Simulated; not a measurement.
# Simulated STM of Pt(110)-(3x1)-Sb surface alloy, part 2 of 4

Wanted: filled- and empty-state images of Pt(110)-(3x1)-Sb surface alloy.

Plane-wave DFT, PBE, built-in PAW (the session's first sound run).

So far, work function, upper face (eV): step 2 (relaxation) 4.76.

## 3. Band densities for the images

This step: plane-wave DFT, PBE, built-in PAW; Tersoff-Hamann images.

In the Tersoff-Hamann model the current follows the density of the states between the Fermi level and the bias, at the tip's place. That density is a faint tail, so the mesh is dense, empty bands are added and converged tightly, and narrow windows give the spectrum.

File input.yaml:

```yaml
crystal:
  lattice:
    - [3.92, 0.0, 0.0]
    - [0.0, 8.3155757468, 0.0]
    - [0.0, 0.0, 22.8917171645]
  atoms:
    - { symbol: Pt, position: [0.0, 1.7e-09, 0.3713133418] }
    - { symbol: Pt, position: [0.0, 0.3333333317, 0.3713133418] }
    - { symbol: Pt, position: [0.0, 0.6666666667, 0.3713133418] }
    - { symbol: Pt, position: [0.5, 0.1666666667, 0.4318561696] }
    - { symbol: Pt, position: [0.5, 0.5000000017, 0.4318561696] }
    - { symbol: Pt, position: [0.5, 0.8333333317, 0.4318561696] }
    - { symbol: Pt, position: [0.0, 0.0006446442, 0.493570907] }
    - { symbol: Pt, position: [0.0, 0.3326886891, 0.493570907] }
    - { symbol: Pt, position: [0.0, 0.6666666667, 0.4966273462] }
    - { symbol: Pt, position: [0.5, 0.1666666667, 0.5601039835] }
    - { symbol: Pt, position: [0.5, 0.5005846683, 0.5621199533] }
    - { symbol: Pt, position: [0.5, 0.832748665, 0.5621199533] }
    - { symbol: Pt, position: [0.0, 0.0021737321, 0.6148488772] }
    - { symbol: Pt, position: [0.0, 0.3311596012, 0.6148488772] }
    - { symbol: Sb, position: [0.0, 0.6666666667, 0.623198853] }
kpoints:
  mp_grid: { grid: [16, 8, 1] }
hamiltonian:
  xc: pbe
scf:
  occupations: { method: fermi_dirac, width: 0.05 }
  convergence: { dr2_threshold: 1.0e-09 }
  n_extra_bands: 30
efield:
  axis: 3
  dipole_correction: true
  ramp_position: 0.97
  ramp_width: 0.06
output:
  band_densities:
    - { e_range: [-0.3, 0] }
    - { e_range: [-1.0, 0] }
    - { e_range: [-2.0, 0] }
    - { e_range: [0, 0.3] }
    - { e_range: [0, 1.0] }
    - { e_range: [0, 2.0] }
    - { e_range: [-2.0, -1.8] }
    - { e_range: [-1.8, -1.6] }
    - { e_range: [-1.6, -1.4] }
    - { e_range: [-1.4, -1.2] }
    - { e_range: [-1.2, -1.0] }
    - { e_range: [-1.0, -0.8] }
    - { e_range: [-0.8, -0.6] }
    - { e_range: [-0.6, -0.4] }
    - { e_range: [-0.4, -0.2] }
    - { e_range: [-0.2, 0.0] }
    - { e_range: [0.0, 0.2] }
    - { e_range: [0.2, 0.4] }
    - { e_range: [0.4, 0.6] }
    - { e_range: [0.6, 0.8] }
    - { e_range: [0.8, 1.0] }
    - { e_range: [1.0, 1.2] }
    - { e_range: [1.2, 1.4] }
    - { e_range: [1.4, 1.6] }
    - { e_range: [1.6, 1.8] }
    - { e_range: [1.8, 2.0] }
  band_residual_tolerance: 0.0001
  dos: { projected: true, e_range: [-5, 4] }
  write_potential: true
  write_density: true
  volumetric_format: npy
```

Started as:

```
$ dft run input.yaml --threads 4 --pin off --max-ram 12288MiB --backend cpu --events-out ev --progress --plain --runs-dir out
```

Numbers of over 12 decimals in the logs are rounded to 6 here.

Output:

```text
[...]
Crystal: 15 atoms, lattice volume = 746.203 Å³
Basis set: ecut = 420 eV, 14615 PW (Γ)
Bands: 164, of which v1, the nominal top of the filled ones, is band 134 counted from 1 (133 counted from 0)
Symmetry: 4 space group operations
[...]
k-points: 45 of 128
[...]
SCF iter   1: F=—  HF=-181801.514497 eV  |F-HF|=—  |Δ(HF+E_count)|=         —  Δρ=1.01e-2  dr2=7.74e0  ethr=1.77e-3  p=0.039 e·Å  D=9.58e-3 V/Å  ΔV_dip=-0.22 eV  dr2_dipole=2.36e0  V_vac-E_F(+/−)=4.75/4.97 eV  ⟨swp⟩=8.0  Hψ=31698  notcnv=0  defer=352
[...]
SCF iter  14: F=-181801.367761 eV  HF=-181801.367761 eV  |F-HF|=1.16e-10  |Δ(HF+E_count)|=   5.50e-9  Δρ=1.48e-7  dr2=5.37e-10  ethr=1.00e-12  p=0.098 e·Å  D=2.39e-2 V/Å  ΔV_dip=-0.55 eV  dr2_dipole=4.30e-17  V_vac-E_F(+/−)=4.74/5.29 eV  ⟨swp⟩=21.4  Hψ=31163  notcnv=0
SCF 1 converged in 14 iterations: F = -181801.367761 eV  dr2 = 5.37e-10
[...]
WARN: The output density's exchange-correlation potential varies sharply where the density is thin. Do not read a vacuum level from v_tot or v_xc, or from such a field of the output density. On a cell that repeats whose density bears no net charge and no dipole along the vacuum's axis use v_es (v_loc + v_h of the components); under efield.dipole_correction with no amplitude use v_es + v_field, which holds any externa [...]
SCF converged after 14 iterations
Free energy (F): -181801.367761 eV
[...]
Internal energy: -181801.173533 eV  (E = F + TS)
E sigma→0 (E₀):  -181801.270647 eV
Entropy (-TS):   -0.194228 eV (-12.949 meV/atom)
Fermi energy:    3.556798 eV
Dipole field:    D = 0.023857 V/Å  (p = 0.098381 e·Å, saw-weighted, corrected)
Work function:   Φ+ = 4.7437 eV   Φ− = 5.2898 eV
[...]
--- Band table (eV; the first three rows and the last of 45) ---
  k-point 0: bands = [... 130 lower, 3.2834, 3.2880, 3.3932, 3.7137, 3.7310, 3.8177, 3.8330, 3.9001, ... 26 higher]
  k-point 1: bands = [... 130 lower, 3.3180, 3.4016, 3.6239, 3.7140, 3.7753, 3.7816, 3.7831, 3.9064, ... 26 higher]
  k-point 2: bands = [... 130 lower, 3.4102, 3.5461, 3.6445, 3.6807, 3.7090, 3.7333, 3.9273, 3.9870, ... 26 higher]
  k-point 44: bands = [... 130 lower, 3.3175, 3.5921, 3.6651, 3.7103, 3.7227, 3.7260, 3.7835, 4.3574, ... 26 higher]
--- Band densities, each state counted as filled ---
  window                                       electrons  max residual (eV)  cut levels
  e_range: [-0.3, 0]                            7.125000             3.3e-6           0
  e_range: [-1, 0]                             25.031250             3.3e-6           0
  e_range: [-2, 0]                             48.312500             3.3e-6           0
  e_range: [0, 0.3]                             6.843750             2.6e-5           0
  e_range: [0, 1]                              11.625000             4.5e-5           0
  e_range: [0, 2]                              16.953125             4.5e-5           0
  e_range: [-2, -1.8]                           4.234375             1.9e-6           0
  e_range: [-1.8, -1.6]                         4.750000             1.8e-6           0
  e_range: [-1.6, -1.4]                         4.687500             2.2e-6           0
  e_range: [-1.4, -1.2]                         4.625000             2.1e-6           0
  e_range: [-1.2, -1]                           4.984375             2.1e-6           0
  e_range: [-1, -0.8]                           3.609375             2.2e-6           0
  e_range: [-0.8, -0.6]                         5.687500             1.9e-6           0
  e_range: [-0.6, -0.4]                         6.109375             2.1e-6           0
  e_range: [-0.4, -0.2]                         5.078125             2.3e-6           0
  e_range: [-0.2, 0]                            4.546875             3.3e-6           0
  e_range: [0, 0.2]                             5.109375             2.1e-5           0
  e_range: [0.2, 0.4]                           2.609375             2.6e-5           0
  e_range: [0.4, 0.6]                           1.375000             4.5e-5           0
  e_range: [0.6, 0.8]                           1.125000             4.5e-5           0
  e_range: [0.8, 1]                             1.406250             4.0e-5           0
  e_range: [1, 1.2]                             1.078125             4.4e-5           0
  e_range: [1.2, 1.4]                           1.062500             2.6e-5           0
  e_range: [1.4, 1.6]                           1.234375             3.6e-5           0
  e_range: [1.6, 1.8]                           0.875000             2.2e-5           0
  e_range: [1.8, 2]                             1.078125             3.0e-5           0
```

Elapsed: 7 min, on 4 threads of Arm Neoverse V1, shared host; peak memory 6.1 GiB.

In the SCF lines HF is the Harris–Foulkes energy and dr2 the Hartree energy of the density residual, in eV; the loop may stop once dr2 is under the threshold and the program's other checks hold. Hψ counts applications of the Hamiltonian.

This step gave:

- energy at zero smearing: -181801.2706 eV
- work function, upper face: 4.744 eV
- work function, lower face: 5.290 eV
- dipole along the normal: 0.09838 e·Å
- decay constant at -0.3 V: 1.198 Å⁻¹
- decay constant at -1 V: 1.235 Å⁻¹
- decay constant at -2 V: 1.264 Å⁻¹
- decay constant at +0.3 V: 1.158 Å⁻¹
- decay constant at +1 V: 1.126 Å⁻¹
- decay constant at +2 V: 1.024 Å⁻¹
- step between the vacuum levels: -0.5461 eV

Tip height over the top atom over a1 and a2. Constant current at the density 2.599e-04 e/Å^3, sample bias +1 V.

Ten even steps from '0' (2.73 Å) to '9' (3.31 Å), each cell a mean:
```
555544433211100111233444555
444443322110000001122334444
444433322110000001122333444
555544432211000011223444555
777766554332222223345566777
998887766544333344566778889
999998877655444455677889999
999998877655444455677889999
888887766544333344566778888
777666554332211223345566677
555544432211000011223444555
444433322100000000122333444
544443332110000001123334444
555554433211100111233445555
666555443221111112234455566
665555433221111112233455556
555554432211000011223445555
555544332110000001123344555
555544332110000001123344555
555554432211000011223445555
666555433221111112233455566
666555443221111112234455566
```
Columns: a1 from 0 to 0.963; rows upwards: a2 from 0 to 0.967.

Tip height over the top atom over a1 and a2. Constant current at the density 3.159e-05 e/Å^3, sample bias +2 V.

Ten even steps from '0' (4.27 Å) to '9' (4.68 Å), each cell a mean:
```
555554443332222223334445555
666655544433333333444555666
777666655544444444555666677
888777766655555555666777788
888888777766666666777788888
999998888777777777788889999
999999988887777778888999999
999999988887777778888999999
999998888777777777788889999
888888777766666666777788888
888777766655555555666777788
777666655544444444555666677
666655544433333333444555666
555554443332222223334445555
555444333221111112233344455
444443322211100111222334444
444333221110000001112233344
443333221100000000112233334
443333221100000000112233334
444433222110000001122233444
444443322211100111222334444
555444333221111112233344455
```
Columns: a1 from 0 to 0.963; rows upwards: a2 from 0 to 0.967.

Tip height over the top atom over a1 and a2. Constant current at the density 1.865e-04 e/Å^3, sample bias -1 V.

Ten even steps from '0' (2.70 Å) to '9' (3.23 Å), each cell a mean:
```
888777655433222233455677788
777776654432211223445667777
777666544321111112344566677
777766543321000012334566777
888776654321000012345667788
999887765432111123456778899
999988765432211223456788999
999988765432211223456788999
999887665432111123456678899
888776654321000012345667788
777766543321000012334566777
777666544321111112344566677
777776654432211223445667777
888777655433222233455677788
888777655433222233455677788
777776654432211223445667777
777665543321100112334556677
666655433210000001233455666
666655433210000001233455666
777665543321100112334556677
777776654432211223445667777
888777655433222233455677788
```
Columns: a1 from 0 to 0.963; rows upwards: a2 from 0 to 0.967.

Tip height over the top atom over a1 and a2. Constant current at the density 2.872e-04 e/Å^3, sample bias -2 V.

Values in Å, 12 rows by 16 columns, each cell a mean:
```
3.13 3.11 3.09 3.04 2.99 2.93 2.86 2.82 2.80 2.83 2.89 2.95 3.01 3.07 3.10 3.12
3.09 3.08 3.05 3.00 2.94 2.87 2.80 2.75 2.74 2.77 2.83 2.90 2.97 3.03 3.06 3.09
3.14 3.12 3.09 3.04 2.97 2.89 2.80 2.73 2.72 2.76 2.84 2.92 3.00 3.06 3.11 3.13
3.20 3.19 3.15 3.10 3.02 2.94 2.85 2.77 2.75 2.80 2.89 2.97 3.06 3.12 3.17 3.19
3.18 3.17 3.13 3.08 3.01 2.92 2.83 2.76 2.74 2.78 2.87 2.96 3.04 3.11 3.15 3.17
3.11 3.09 3.06 3.01 2.94 2.87 2.79 2.73 2.71 2.75 2.82 2.90 2.97 3.04 3.08 3.10
3.10 3.09 3.06 3.02 2.96 2.89 2.82 2.78 2.76 2.79 2.85 2.92 2.98 3.04 3.07 3.10
3.14 3.13 3.10 3.06 3.00 2.94 2.88 2.83 2.82 2.85 2.90 2.97 3.03 3.08 3.11 3.13
3.13 3.12 3.09 3.05 2.99 2.93 2.86 2.81 2.80 2.83 2.89 2.95 3.01 3.07 3.10 3.12
3.09 3.08 3.05 3.01 2.95 2.88 2.81 2.76 2.75 2.78 2.84 2.91 2.97 3.03 3.06 3.09
3.11 3.09 3.07 3.02 2.96 2.90 2.83 2.78 2.77 2.80 2.86 2.92 2.99 3.04 3.08 3.10
3.14 3.13 3.10 3.06 3.00 2.94 2.88 2.83 2.82 2.84 2.90 2.97 3.03 3.08 3.11 3.14
```
Columns: a1 from 0 to 0.963; rows upwards: a2 from 0 to 0.967.

Density over a1 and a2. Constant height 4.5 Å over the top atom, sample bias -2 V.

Values in units of 1e-6 e/Å³, 12 rows by 16 columns, each cell a mean:
```
7.7 7.6 7.3 6.9 6.5 6.0 5.7 5.4 5.4 5.5 5.8 6.2 6.6 7.1 7.5 7.7
7.7 7.6 7.3 6.9 6.4 6.0 5.6 5.4 5.3 5.4 5.7 6.1 6.6 7.1 7.4 7.7
8.1 7.9 7.6 7.1 6.6 6.1 5.6 5.4 5.3 5.5 5.8 6.2 6.8 7.3 7.7 8.0
8.5 8.3 7.9 7.4 6.8 6.2 5.8 5.5 5.4 5.6 6.0 6.5 7.0 7.6 8.1 8.4
8.3 8.2 7.8 7.3 6.7 6.2 5.7 5.4 5.4 5.5 5.9 6.4 6.9 7.5 8.0 8.3
7.9 7.7 7.4 7.0 6.5 6.0 5.6 5.3 5.3 5.4 5.7 6.2 6.7 7.2 7.6 7.8
7.7 7.6 7.3 6.9 6.4 6.0 5.6 5.4 5.3 5.5 5.8 6.1 6.6 7.1 7.4 7.7
7.7 7.6 7.3 6.9 6.5 6.0 5.7 5.4 5.4 5.5 5.8 6.2 6.6 7.1 7.5 7.7
7.6 7.4 7.2 6.7 6.3 5.9 5.5 5.3 5.2 5.3 5.6 6.0 6.5 6.9 7.3 7.5
7.3 7.2 6.9 6.5 6.1 5.6 5.3 5.1 5.0 5.1 5.4 5.8 6.2 6.7 7.0 7.2
7.4 7.3 7.0 6.6 6.1 5.7 5.3 5.1 5.1 5.2 5.5 5.9 6.3 6.8 7.1 7.3
7.7 7.5 7.3 6.8 6.4 6.0 5.6 5.4 5.3 5.4 5.7 6.1 6.6 7.0 7.4 7.6
```
Columns: a1 from 0 to 0.963; rows upwards: a2 from 0 to 0.967.

Local density of states 4 A over the top atom against energy, zero at the Fermi level; values in e/(Å³ eV):

```
energy (eV)  mean over the cell  over Sb (atom 15)  over Pt (atom 13)
      -1.90              4.9e-6             1.0e-5             4.6e-6
      -1.70              6.9e-6             8.6e-6             8.7e-6
      -1.50              6.1e-6             5.3e-6             8.4e-6
      -1.30              8.5e-6             9.5e-6             1.2e-5
      -1.10              9.6e-6             1.4e-5             1.4e-5
      -0.90              8.4e-6             2.0e-5             8.9e-6
      -0.70              1.2e-5             2.3e-5             1.1e-5
      -0.50              1.9e-5             3.6e-5             1.7e-5
      -0.30              1.7e-5             2.5e-5             2.2e-5
      -0.10              2.5e-5             1.4e-5             3.9e-5
       0.10              2.9e-5             1.6e-5             4.5e-5
       0.30              2.6e-5             1.7e-5             4.0e-5
       0.50              1.4e-5             2.4e-5             1.8e-5
       0.70              2.1e-5             4.8e-5             1.6e-5
       0.90              4.9e-5             1.3e-4             2.7e-5
       1.10              4.0e-5             6.6e-5             4.1e-5
       1.30              6.5e-5             1.1e-4             6.0e-5
       1.50              7.5e-5             1.4e-4             6.2e-5
       1.70              5.7e-5             7.8e-5             6.7e-5
       1.90              6.5e-5             8.3e-5             7.1e-5
```

States from -2 to 0 eV. Table of planar mean of the window's density by height over the top atom:

```
height over the top atom (Å)  planar mean of the window's density (e/Å³)
                        1.50                                      0.0117
                        1.75                                     0.00638
                        2.00                                     0.00343
                        2.25                                     0.00185
                        2.50                                      1.0e-3
                        2.75                                      5.4e-4
                        3.00                                      2.9e-4
                        3.25                                      1.5e-4
                        3.50                                      8.2e-5
                        3.75                                      4.4e-5
                        4.00                                      2.3e-5
                        4.25                                      1.2e-5
                        4.50                                      6.5e-6
                        4.75                                      3.5e-6
                        5.00                                      1.8e-6
                        5.25                                      9.7e-7
                        5.50                                      5.2e-7
                        5.75                                      2.8e-7
                        6.00                                      1.5e-7
                        6.25                                      7.8e-8
                        6.50                                      4.2e-8
                        6.75                                      2.2e-8
                        7.00                                      1.2e-8
```

Projected DOS per atom over height of the atomic layer and energy from the Fermi level. Layers: Pt3 Pt3 Pt3 Pt3 SbPt2 from below.

Values in states/eV, 22 rows by 5 columns, each cell a mean:
```
0.15 0.17 0.16 0.18 0.25
0.21 0.25 0.22 0.25 0.29
0.20 0.21 0.19 0.20 0.24
0.29 0.27 0.26 0.29 0.39
0.25 0.28 0.22 0.30 0.42
0.25 0.24 0.21 0.26 0.43
0.29 0.26 0.26 0.29 0.45
0.41 0.35 0.36 0.34 0.57
0.44 0.44 0.47 0.45 0.53
2.02 1.73 1.58 1.02 1.03
2.61 1.80 1.55 1.25 1.49
2.36 1.45 1.08 1.58 1.76
2.16 1.54 1.33 1.56 1.37
2.07 1.35 1.53 1.37 1.21
2.07 1.01 1.36 1.13 1.28
1.80 1.22 1.44 1.42 1.36
2.12 1.72 1.76 1.58 1.56
1.76 1.51 1.69 1.46 1.42
1.48 1.55 1.46 1.60 1.14
1.39 2.01 1.40 1.79 1.14
1.16 1.90 1.42 1.95 1.47
0.55 1.22 1.08 1.39 0.70
```
Columns: height of the atomic layer (Å) from 8.5 to 14.1 (not evenly spaced); rows upwards: energy from the Fermi level (eV) from -4.97 to 3.92.

Band density in the cb plane at fractional x = 0.000, with atoms of Pt and Sb within 0.2 Å of it.

Values in Å⁻³, 12 rows by 16 columns, each cell a mean:
```
0.00 0.06 0.17 0.07 0.06 0.14 0.04 0.08 0.08 0.02 0.00 0.00 0.00 0.00 0.00 0.00
0.00 0.01 0.02 0.01 0.01 0.02 0.00 0.01 0.01 0.00 0.00 0.00 0.00 0.00 0.00 0.00
0.00 0.01 0.05 0.02 0.01 0.03 0.01 0.00 0.00 0.00 0.00 0.00 0.00 0.00 0.00 0.00
0.00 0.04 0.18 0.07 0.02 0.10 0.02 0.00 0.00 0.00 0.00 0.00 0.00 0.00 0.00 0.00
0.00 0.03 0.15 0.06 0.02 0.09 0.02 0.00 0.00 0.00 0.00 0.00 0.00 0.00 0.00 0.00
0.00 0.01 0.02 0.01 0.00 0.01 0.00 0.00 0.00 0.00 0.00 0.00 0.00 0.00 0.00 0.00
0.00 0.01 0.05 0.02 0.01 0.05 0.01 0.02 0.03 0.01 0.00 0.00 0.00 0.00 0.00 0.00
0.00 0.08 0.22 0.10 0.10 0.20 0.06 0.12 0.12 0.03 0.00 0.00 0.00 0.00 0.00 0.00
0.00 0.05 0.17 0.08 0.07 0.14 0.04 0.06 0.12 0.03 0.00 0.00 0.00 0.00 0.00 0.00
0.00 0.01 0.02 0.01 0.01 0.02 0.00 0.01 0.02 0.01 0.00 0.00 0.00 0.00 0.00 0.00
0.00 0.02 0.05 0.02 0.01 0.04 0.01 0.01 0.04 0.01 0.00 0.00 0.00 0.00 0.00 0.00
0.00 0.07 0.22 0.11 0.11 0.20 0.06 0.10 0.15 0.03 0.00 0.00 0.00 0.00 0.00 0.00
```
Columns run along c (16.0 Å, from fractional 0.27 to 0.97 of the cell), rows up along b (8.3 Å). Atoms in or near the plane, at fractional coordinates: Pt at (0.37, 0.00), Pt at (0.37, 0.33), Pt at (0.37, 0.67), Pt at (0.49, 0.00), Pt at (0.49, 0.33), Pt at (0.50, 0.67), Pt at (0.61, 0.00), Pt at (0.61, 0.33), Sb at (0.62, 0.67).

Band density in the cb plane at fractional x = 0.000, with atoms of Pt and Sb within 0.2 Å of it.

Values in units of 1e-1 Å⁻³, 12 rows by 16 columns, each cell a mean:
```
0.1 1.3 4.9 2.1 1.7 3.8 0.8 3.0 3.7 0.5 0.0 0.0 0.0 0.0 0.0 0.0
0.0 0.3 0.7 0.3 0.2 0.5 0.1 0.6 0.9 0.1 0.0 0.0 0.0 0.0 0.0 0.0
0.1 0.6 1.7 0.6 0.3 1.1 0.2 0.1 0.2 0.1 0.0 0.0 0.0 0.0 0.0 0.0
0.1 2.7 7.8 4.0 1.2 3.7 1.2 0.1 0.2 0.3 0.0 0.0 0.0 0.0 0.0 0.0
0.1 2.0 5.7 2.8 0.9 3.2 0.9 0.1 0.2 0.3 0.0 0.0 0.0 0.0 0.0 0.0
0.0 0.3 0.8 0.3 0.1 0.5 0.1 0.1 0.2 0.1 0.0 0.0 0.0 0.0 0.0 0.0
0.0 0.4 1.5 0.6 0.4 1.2 0.2 1.0 1.6 0.2 0.0 0.0 0.0 0.0 0.0 0.0
0.1 1.7 6.3 2.7 2.3 4.8 1.1 3.9 4.6 0.7 0.0 0.0 0.0 0.0 0.0 0.0
0.1 1.5 5.0 2.0 1.6 4.0 0.9 2.7 4.6 0.6 0.0 0.0 0.0 0.0 0.0 0.0
0.0 0.3 0.7 0.2 0.2 0.6 0.1 0.4 0.7 0.2 0.0 0.0 0.0 0.0 0.0 0.0
0.0 0.5 1.5 0.5 0.4 1.3 0.2 0.8 1.6 0.2 0.0 0.0 0.0 0.0 0.0 0.0
0.1 1.8 6.3 2.5 2.1 4.9 1.2 3.6 5.3 0.8 0.0 0.0 0.0 0.0 0.0 0.0
```
Columns run along c (16.0 Å, from fractional 0.27 to 0.97 of the cell), rows up along b (8.3 Å). Atoms in or near the plane, at fractional coordinates: Pt at (0.37, 0.00), Pt at (0.37, 0.33), Pt at (0.37, 0.67), Pt at (0.49, 0.00), Pt at (0.49, 0.33), Pt at (0.50, 0.67), Pt at (0.61, 0.00), Pt at (0.61, 0.33), Sb at (0.62, 0.67).

Band density in the cb plane at fractional x = 0.000, with atoms of Pt and Sb within 0.2 Å of it.

Values in Å⁻³, 12 rows by 16 columns, each cell a mean:
```
0.0 0.3 1.0 0.5 0.3 0.8 0.2 0.7 0.8 0.1 0.0 0.0 0.0 0.0 0.0 0.0
0.0 0.1 0.2 0.1 0.0 0.1 0.0 0.1 0.2 0.0 0.0 0.0 0.0 0.0 0.0 0.0
0.0 0.1 0.4 0.1 0.1 0.3 0.1 0.0 0.0 0.0 0.0 0.0 0.0 0.0 0.0 0.0
0.0 0.4 1.4 0.6 0.3 0.8 0.2 0.0 0.0 0.1 0.0 0.0 0.0 0.0 0.0 0.0
0.0 0.3 1.1 0.5 0.2 0.7 0.2 0.0 0.0 0.0 0.0 0.0 0.0 0.0 0.0 0.0
0.0 0.1 0.2 0.1 0.0 0.1 0.0 0.0 0.0 0.0 0.0 0.0 0.0 0.0 0.0 0.0
0.0 0.1 0.3 0.1 0.1 0.3 0.1 0.2 0.3 0.1 0.0 0.0 0.0 0.0 0.0 0.0
0.0 0.3 1.3 0.6 0.4 0.9 0.2 0.8 1.0 0.1 0.0 0.0 0.0 0.0 0.0 0.0
0.0 0.3 1.0 0.4 0.3 0.8 0.2 0.6 0.9 0.1 0.0 0.0 0.0 0.0 0.0 0.0
0.0 0.1 0.2 0.1 0.1 0.1 0.0 0.1 0.1 0.0 0.0 0.0 0.0 0.0 0.0 0.0
0.0 0.1 0.3 0.1 0.1 0.3 0.1 0.2 0.3 0.1 0.0 0.0 0.0 0.0 0.0 0.0
0.0 0.3 1.3 0.6 0.4 0.9 0.2 0.8 1.1 0.2 0.0 0.0 0.0 0.0 0.0 0.0
```
Columns run along c (16.0 Å, from fractional 0.27 to 0.97 of the cell), rows up along b (8.3 Å). Atoms in or near the plane, at fractional coordinates: Pt at (0.37, 0.00), Pt at (0.37, 0.33), Pt at (0.37, 0.67), Pt at (0.49, 0.00), Pt at (0.49, 0.33), Pt at (0.50, 0.67), Pt at (0.61, 0.00), Pt at (0.61, 0.33), Sb at (0.62, 0.67).

By hand: a state at energy E under a flat barrier decays with κ = 0.512 √(barrier in eV) Å⁻¹. For the window at +0.3 V the mean barrier is 4.74 − (+0.15) = 4.59 eV, so κ = 1.10 Å⁻¹ for states at the zone centre; the fit gives 1.16 Å⁻¹. It is larger, as for states with momentum along the surface, which decay faster.

Over the biases and setpoints the corrugation runs from 0.21 to 0.88 Å.

[end of part 2 of 4]

[Logs are printed without paths, hosts, clocks, repeated set-up lines and the standing remarks that a program may print on its own settings, such as how far it seeks lower states.]

[Hosts, paths, dates, database ids (printed as entryN), source tags and the programs' standing remarks are cut or masked in the printed files.]
